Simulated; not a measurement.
Related calculations, starting from SiSO (1T monolayer (Janus)).

The cell holds 3 atoms: 1 Si, 1 O and 1 S. Its edges and angles: a = 2.982 Å, b = 2.982 Å, c = 27.700 Å, α = 90.0°, β = 90.0°, γ = 120.0°. Vacuum lies along c.

```xyz
3
Lattice="2.9816 0.0000 0.0000 -1.4908 2.5822 0.0000 0.0000 0.0000 27.7000" Properties=species:S:1:pos:R:3
Si    0.0000    0.0000   14.1028
O     0.0000    1.7214   14.9692
S     1.4908    0.8607   12.7308
```

The structure was relaxed with PBEsol. The runs that relaxed it are not among those shown.

G0W0 on PBEsol, 6×6×1 mesh, PAW set soft_1 files, bands and screening cutoff raised together. Program: an electronic-structure code.

| run | 1000 / bands | G0W0 gap (eV) |
| --- | --- | --- |
| 767 bands, 135 eV | 1.304 | 3.227 |
| 421 bands, 90 eV | 2.375 | 3.067 |
| 75 bands, 27 eV | 13.33 | 2.708 |

**Question.** Fit the values against 1000 / bands by a straight line and predict the withheld run, 200 bands, 54 eV (1000 / bands = 5). How good is the prediction?

Least squares: the means are x = 5.671 and y = 3.001 eV; Σ(x − x̄)(y − ȳ) = -3.447 and Σ(x − x̄)² = 88.65, so the slope is -0.03888.

G0W0: 3.221 −0.0389 x eV, with an r.m.s. residual of 0.048 eV. It predicts 3.027 eV; the run gave 2.828 eV, a miss of −0.199 eV, 38 % of the range of the series. The form is too simple for this series.

With all rows in place the slope between neighbours lies between -0.1492 and -0.01443, so the series is no line and its intercept is not to be trusted; the two rows nearest to it give 3.421 eV.

Limits: not at the basis limit; coarse mesh for a sheet.

[Paths, hosts, dates, memory and timing lines, banners, echoed tables and standing remarks are left out of the program output.]

Measured cost of this study's runs, whether or not they are used above (G0W0, PBEsol, SiSO, 3 atoms, k-mesh 6×6×1, cutoff 420 eV, contour deformation), all on 4 threads of Arm Neoverse V1, shared host:

| empty bands | screening cutoff | wall time |
| --- | --- | --- |
| 413 | 90 eV | 2.1 min |
| 192 | 54 eV | 28 s |
| 67 | 27 eV | 8 s |
| 759 | 135 eV | 8 min |

[Logs are printed without paths, hosts, clocks, repeated set-up lines and the standing remarks that a program may print on its own settings, such as how far it seeks lower states.]

[Runs of the session that timed out or met a known fault of the program may be left out.]

[Cells called generated may have been cut or substituted from an entry of the Crystallography Open Database or the Materials Project.]

[Hosts, paths, dates, database ids (printed as entryN), source tags and the programs' standing remarks are cut or masked in the printed files.]
